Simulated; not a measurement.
# Minibands of CdBr2/MgBr2 superlattices, part 4 of 4

How do the layer thicknesses change the gap of CdBr2/MgBr2? The crystals are CdBr2 1T layers and MgBr2 1T layers, on a common net of side 3.915 Å (-2.1 % and +2.2 % against typed lattice constants near PBE's). Layer spacings come from each crystal relaxed along the normal on that net, and the joins take the mean spacing. The stacks are then relaxed. The first steps treat the bulk crystals alone.

PBE+D3(BJ) DFT, plane waves, PAW files (the session's first sound run).

So far, gap on path (eV): step 3 (band edges, strain -0.0212, crystal CdBr2 1T layers) 2.83; step 5 (band edges, strain 0.0222, crystal MgBr2 1T layers) 4.04; step 7 (band edges of the superlattice, atomic layers of each crystal 3×3) 3.25; step 10 (band edges of the superlattice, atomic layers of each crystal 3×6) 3.34.

## (12) Relaxing the interfaces, stack CdBr2 3 / MgBr2 12, atomic layers of each crystal 3×12

This step: PBE+D3(BJ) DFT, plane waves, PAW files.

System of this step: CdBr2 (3) / MgBr2 (12). The cell holds 15 atoms: 10 Br, 1 Cd and 4 Mg. Its edges and angles: a = 3.915 Å, b = 3.915 Å, c = 31.126 Å, α = 90.0°, β = 90.0°, γ = 120.0°. Regions: 0: CdBr2, 3 atoms (2 Br and 1 Cd); 1: MgBr2, 12 atoms (8 Br and 4 Mg). The structure's axis is c.

The stack is relaxed at a fixed cell, since the spacings at the joins were only estimated. The total length stays as laid.

input.yaml reads:

```yaml
crystal:
  lattice:
    - [3.915, 0.0, 0.0]
    - [-1.9575, 3.3904894558, 0.0]
    - [0.0, 0.0, 31.1262341312]
  atoms:
    - { symbol: Br, position: [0.3333333333, 0.6666666667, 0.0] }
    - { symbol: Cd, position: [0.0, 0.0, 0.0519711339] }
    - { symbol: Br, position: [0.6666666667, 0.3333333333, 0.1039422678] }
    - { symbol: Br, position: [0.3333333333, 0.6666666667, 0.2066271263] }
    - { symbol: Mg, position: [0.0, 0.0, 0.2540506212] }
    - { symbol: Br, position: [0.6666666667, 0.3333333333, 0.3014741161] }
    - { symbol: Br, position: [0.3333333333, 0.6666666667, 0.4052408014] }
    - { symbol: Mg, position: [0.0, 0.0, 0.4526642963] }
    - { symbol: Br, position: [0.6666666667, 0.3333333333, 0.5000877912] }
    - { symbol: Br, position: [0.3333333333, 0.6666666667, 0.6038544765] }
    - { symbol: Mg, position: [0.0, 0.0, 0.6512779714] }
    - { symbol: Br, position: [0.6666666667, 0.3333333333, 0.6987014664] }
    - { symbol: Br, position: [0.3333333333, 0.6666666667, 0.8024681517] }
    - { symbol: Mg, position: [0.0, 0.0, 0.8498916466] }
    - { symbol: Br, position: [0.6666666667, 0.3333333333, 0.8973151415] }
kpoints:
  mp_grid: { grid: [8, 8, 2] }
scf:
  occupations: { method: fixed }
  max_iter: 120
hamiltonian:
  xc: pbe
  dispersion: d3bj
output:
  eigenvalues: false
  forces: true
relax:
  f_tol: 0.02
  max_steps: 40
```

On the command line:

```sh
$ dft run input.yaml --threads 4 --pin off --max-ram 10240MiB --backend cpu --events-out ev --progress --plain --runs-dir out
```

Numbers of over 12 decimals in the logs are rounded to 6 here.

The log of the run:

```text
[...]
Crystal: 15 atoms, lattice volume = 413.162 Å³
Basis set: ecut = 420 eV, 8181 PW (Γ), exchange–correlation on 54×54×432 points (8 copies of the dense FFT grid, shifted against one another)
Bands: 80, of which v1, the nominal top of the filled ones, is band 65 counted from 1 (64 counted from 0)
Symmetry: 12 space group operations
[...]
k-points: 20 of 128
[...]
- { symbol: Br, position: [0.333333, 0.666667, 0.405241] }
    - { symbol: Mg, position: [0.0, 0.0, 0.452664] }
    - { symbol: Br, position: [0.666667, 0.333333, 0.500088] }
    - { symbol: Br, position: [0.333333, 0.666667, 0.603854] }
    - { symbol: Mg, position: [0.0, 0.0, 0.651278] }
    - { symbol: Br, position: [0.666667, 0.333333, 0.698701] }
    - { symbol: Br, position: [0.333333, 0.666667, 0.802468] }
    - { symbol: Mg, position: [0.0, 0.0, 0.849892] }
    - { symbol: Br, position: [0.666667, 0.333333, 0.897315] }
[...]
[key lines of the parts left out:]
SCF converged after 3 iterations
Free energy (F): -43805.863865 eV
Fermi energy:    2.989196 eV
```

Elapsed: 9.7 s, on 4 threads of Intel Xeon Platinum 8259CL at 2.50GHz (Skylake/Cascade Lake), shared host; peak memory 1.3 GiB.

No atom moved by 0.005 Å in the relaxation.

The largest force component on a free atom ends at 0.0027 eV/Å.

## (13) Band edges of the superlattice, atomic layers of each crystal 3×12

This step: PBE DFT, plane waves, PAW files.

Another period, with its own band edges.

Changes to input.yaml since step 12:

```diff
@@ -23,2 +23,3 @@
   mp_grid: { grid: [8, 8, 2] }
+  band_path: { path: [VBM, CBM], npoints: 24 }
 scf:
@@ -28,8 +29,6 @@
   xc: pbe
-  dispersion: d3bj
 output:
-  eigenvalues: false
-  forces: true
-relax:
-  f_tol: 0.02
-  max_steps: 40
+  eigenvalues: true
+  write_potential: true
+  write_density: true
+  volumetric_format: npy
```

The log of the run:

```text
[...]
Crystal: 15 atoms, lattice volume = 413.162 Å³
Basis set: ecut = 420 eV, 8181 PW (Γ)
Bands: 80, of which v1, the nominal top of the filled ones, is band 65 counted from 1 (64 counted from 0)
Symmetry: 12 space group operations
[...]
k-points: 20 of 128
[...]
--- Band table (eV; the first three rows and the last of 20) ---
  k-point 0: bands = [... 61 lower, 2.6112, 2.9410, 2.9893, 2.9893, 6.3633, 7.1852, 7.3993, 7.8690, ... 11 higher]
  k-point 1: bands = [... 61 lower, 2.7737, 2.8624, 2.9893, 2.9893, 6.3685, 7.1260, 7.5283, 7.7377, ... 11 higher]
  k-point 2: bands = [... 61 lower, 2.6622, 2.7451, 2.9170, 2.9589, 6.8220, 7.7601, 7.9402, 8.2539, ... 11 higher]
  k-point 19: bands = [... 61 lower, 2.3436, 2.3793, 2.5216, 2.5971, 7.2328, 8.7138, 8.8527, 8.9942, ... 11 higher]
[key lines of the parts left out:]
SCF converged after 7 iterations
Free energy (F): -43801.990528 eV
Fermi energy:    2.989334 eV
```

It took 39 s on 4 threads; peak memory 1.3 GiB.

Electronic bands along the path, in eV, zero at the Fermi level (highest filled level under fixed occupations); v1 is the highest filled band, c1 the lowest empty one:

```csv
point,v4,v3,v2,v1,c1,c2,c3,c4
VBM,-0.31,-0.08,0.00,0.00,3.38,4.16,4.47,4.82
halfway,-0.38,-0.06,0.00,0.00,3.37,4.18,4.43,4.86
CBM,-0.38,-0.05,0.00,0.00,3.37,4.20,4.41,4.88
```

The searched edges give 3.37 eV, as on the mesh.

Between step 7 and this run (15 atoms and atomic layers of each crystal 3×12) the value for the gap on path moves from 3.25 eV to 3.37 eV.

## (14) Minibands and complex bands along the stacking, atomic layers of each crystal 3×12

This step: PBE DFT, plane waves, PAW files; complex bands by layer matching along the plane's normal.

The whole cell is now the period, so open channels are minibands and Im kz is the decay through the stack.

Changes to input.yaml since step 13:

```diff
@@ -23,3 +23,2 @@
   mp_grid: { grid: [8, 8, 2] }
-  band_path: { path: [VBM, CBM], npoints: 24 }
 scf:
@@ -31,4 +30,6 @@
   eigenvalues: true
-  write_potential: true
-  write_density: true
-  volumetric_format: npy
+  transmission:
+    leads: [[0, 0]]
+    kpoints: [[0.0, 0.0], [0.5, 0.0]]
+    e_range: [-1.5, 4.87]
+    de: 0.09
```

The log of the run:

```text
[...]
Crystal: 15 atoms, lattice volume = 413.162 Å³
Basis set: ecut = 420 eV, 8181 PW (Γ)
Bands: 80, of which v1, the nominal top of the filled ones, is band 65 counted from 1 (64 counted from 0)
Symmetry: 12 space group operations
[...]
k-points: 20 of 128
[...]
k-point 2: bands = [... 61 lower, 2.6622, 2.7451, 2.9170, 2.9589, 6.8220, 7.7601, 7.9402, 8.2539, ... 11 higher]
  k-point 19: bands = [... 61 lower, 2.3436, 2.3793, 2.5216, 2.5971, 7.2328, 8.7138, 8.8527, 8.9942, ... 11 higher]
--- Transmission ---
  basis      : 121 plane waves across, 55 finite elements along
  points     : 2, as listed
[...]
channels       : 0.000000e0 a spin
[...]
slowest decay  : 0.2680 /Å at (0.0000, 0.0000)
[key lines of the parts left out:]
SCF converged after 7 iterations
Free energy (F): -43801.990528 eV
Fermi energy:    2.989334 eV
```

It took 35 s on 4 threads; peak memory 1.3 GiB.

Lower lead, k parallel (0, 0); values up to 0.579 1/Å, a degenerate pair printed once or twice; energies at which all values exceed this have no row. The Im kz of the slowest decaying states by energy, zero at the highest filled level on the SCF mesh:

```csv
energy (eV),decay 1 (Å⁻¹),decay 2 (Å⁻¹)
-1.50,0.0772,-
-1.32,-,-
-1.14,-,-
-0.96,0.458,-
-0.78,0.0985,-
-0.69,0.212,-
-0.51,0.00962,0.156
-0.33,0.230,-
-0.15,0.0182,0.425
0.03,0.0814,0.484
0.21,0.141,-
0.39,0.178,-
0.57,0.204,-
0.75,0.223,-
0.84,0.231,-
1.02,0.245,-
1.20,0.255,-
1.38,0.262,-
1.56,0.267,-
1.74,0.269,-
1.92,0.269,-
2.10,0.266,-
2.28,0.262,-
2.46,0.254,-
2.55,0.249,-
2.73,0.237,-
2.91,0.219,-
3.09,0.194,-
3.27,0.150,-
3.45,0.122,-
3.63,0.141,-
3.81,0.130,-
3.99,0.0986,-
4.08,0.0660,-
4.26,0.0422,-
4.44,-,-
4.62,0.035,-
4.80,-,-
```

At the listed wavevectors the last open channel is at -0.06 eV and the next at +4.17 eV on the grid, wider than the gap, since narrow bands can fall between grid energies. At +1.65 eV, the grid energy nearest the filling level (the middle of the gap on the SCF mesh), the slowest state at the listed wavevectors decays with κ = 0.268 Å⁻¹, its amplitude falling by e over 3.7 Å.

## (15) A check of the settings

This step: PBE DFT, plane waves, PAW files; complex bands by layer matching along the plane's normal; changed: basis.ecutwfc = "300 eV".

This run repeats an earlier one, its twin (the minibands run), with one setting changed (basis.ecutwfc; files written aside). It is meant to test whether the cutoff is converged.

Changes to input.yaml since step 14:

```diff
@@ -35 +35,3 @@
     de: 0.09
+basis:
+  ecutwfc: "300 eV"
```

The log of the run:

```text
Warning: basis.ecutwfc = 300 eV is below the records' recommended 420 eV, and the density's cutoff is lower with it unless basis.ecutrho_ratio is high enough to keep the records' density cutoff: compare with a run at a higher cutoff
Warning: basis.ecutrho_ratio 4 (ecutrho = 1200 eV, dense FFT grid 24×24×180): the grid does not resolve the core-correction charge of Br (measure 0.08 e/Å^2.5); warned from 0.08. The energy and each atom's force then go with where the atoms sit on the grid: [figures from the program's tests cut] If this deck is also warned that a cutoff or its ratio is below what is recommended, mend that before anything below. First try basis.xc_grid, which is 1 on this run (the dense grid itself), where it is not refused (2, then 3). Above 1 the core-correction charge is laid on the exchange–correlation grid, and this warning is never given, whether or not the level is enough: [rest of the remark cut]
[...]
Crystal: 15 atoms, lattice volume = 413.162 Å³
Basis set: ecut = 300 eV, 4935 PW (Γ)
Bands: 80, of which v1, the nominal top of the filled ones, is band 65 counted from 1 (64 counted from 0)
Symmetry: 12 space group operations
[...]
k-points: 20 of 128
[...]
SCF iter   1: F=—  HF=-43801.592034 eV  |F-HF|=—  |Δ(HF+E_count)|=         —  Δρ=1.77e-3  dr2=1.79e-2  ethr=1.77e-3  ⟨swp⟩=5.8  Hψ=5400  notcnv=0  defer=233
[...]
SCF iter   7: F=-43801.588403 eV  HF=-43801.588403 eV  |F-HF|=1.94e-8  |Δ(HF+E_count)|=   5.75e-8  Δρ=2.70e-6  dr2=4.73e-8  ethr=7.69e-11  ⟨swp⟩=19.0  Hψ=10068  notcnv=0
SCF 1 converged in 7 iterations: F = -43801.588403 eV  dr2 = 4.73e-8
[...]
transmission: 52 of 104 steps passed
transmission: 104 of 104 steps passed
SCF converged after 7 iterations
Free energy (F): -43801.588403 eV
[...]
Internal energy: -43801.588403 eV  (E = F + TS)
E sigma→0 (E₀):  -43801.588403 eV
Fermi energy:    2.984080 eV
[...]
--- Band table (eV; the first three rows and the last of 20) ---
  k-point 0: bands = [... 61 lower, 2.6096, 2.9398, 2.9841, 2.9841, 6.3682, 7.1924, 7.4065, 7.8756, ... 11 higher]
  k-point 1: bands = [... 61 lower, 2.7725, 2.8614, 2.9840, 2.9840, 6.3735, 7.1332, 7.5347, 7.7437, ... 11 higher]
  k-point 2: bands = [... 61 lower, 2.6605, 2.7432, 2.9154, 2.9541, 6.8265, 7.7669, 7.9469, 8.2602, ... 11 higher]
  k-point 19: bands = [... 61 lower, 2.3428, 2.3783, 2.5184, 2.5934, 7.2349, 8.7172, 8.8561, 8.9977, ... 11 higher]
--- Transmission ---
  basis      : 85 plane waves across, 52 finite elements along
  points     : 2, as listed
[...]
channels       : 0.000000e0 a spin
[...]
slowest decay  : 0.2681 /Å at (0.0000, 0.0000)
```

Run time: 18 s. Hardware: 4 threads; peak memory 0.91 GiB.

This number moved little. The least decay constant is 0.268 Å⁻¹ against 0.268 Å⁻¹ in the twin: no change within 1 %, at 0.52 times the CPU time.

The two runs compared:

```csv
quantity,this run,sound run,difference
free energy (eV),-43801.59,-43801.99,0.402
Fermi energy (eV),2.9841,2.9893,-0.00525
gap on the k-mesh (eV),3.3841,3.3740,0.0102
"decay constant at the filling level, zone centre (Å⁻¹)",0.26808,0.26799,9.0e-5
"decay constant at the filling level, slowest listed point (Å⁻¹)",0.2681,0.268,1.0e-4
```

## (16) What came out

| Quantity | Value |
| --- | --- |
| gap, 3+3 layers | 3.25 eV |
| gap, 3+6 layers | 3.34 eV |
| gap, 3+12 layers | 3.37 eV |
| least decay at +1.65 eV, listed points, 3+3 layers | 0.252 Å⁻¹ |
| least decay at +1.65 eV, listed points, 3+6 layers | 0.261 Å⁻¹ |
| least decay at +1.65 eV, listed points, 3+12 layers | 0.268 Å⁻¹ |

**Reading.** The gap is smallest for 3+3 layers and largest for 3+12, a spread of 0.12 eV (3.25 to 3.37 eV). Only the second crystal's layer differs between these two. Thickening the second crystal alone, from 3 to 6 planes, takes the gap from 3.25 to 3.34 eV. A semilocal functional narrows gaps.

[Logs are printed without paths, hosts, clocks, repeated set-up lines and the standing remarks that a program may print on its own settings, such as how far it seeks lower states.]

[Hosts, paths, dates, database ids (printed as entryN), source tags and the programs' standing remarks are cut or masked in the printed files.]
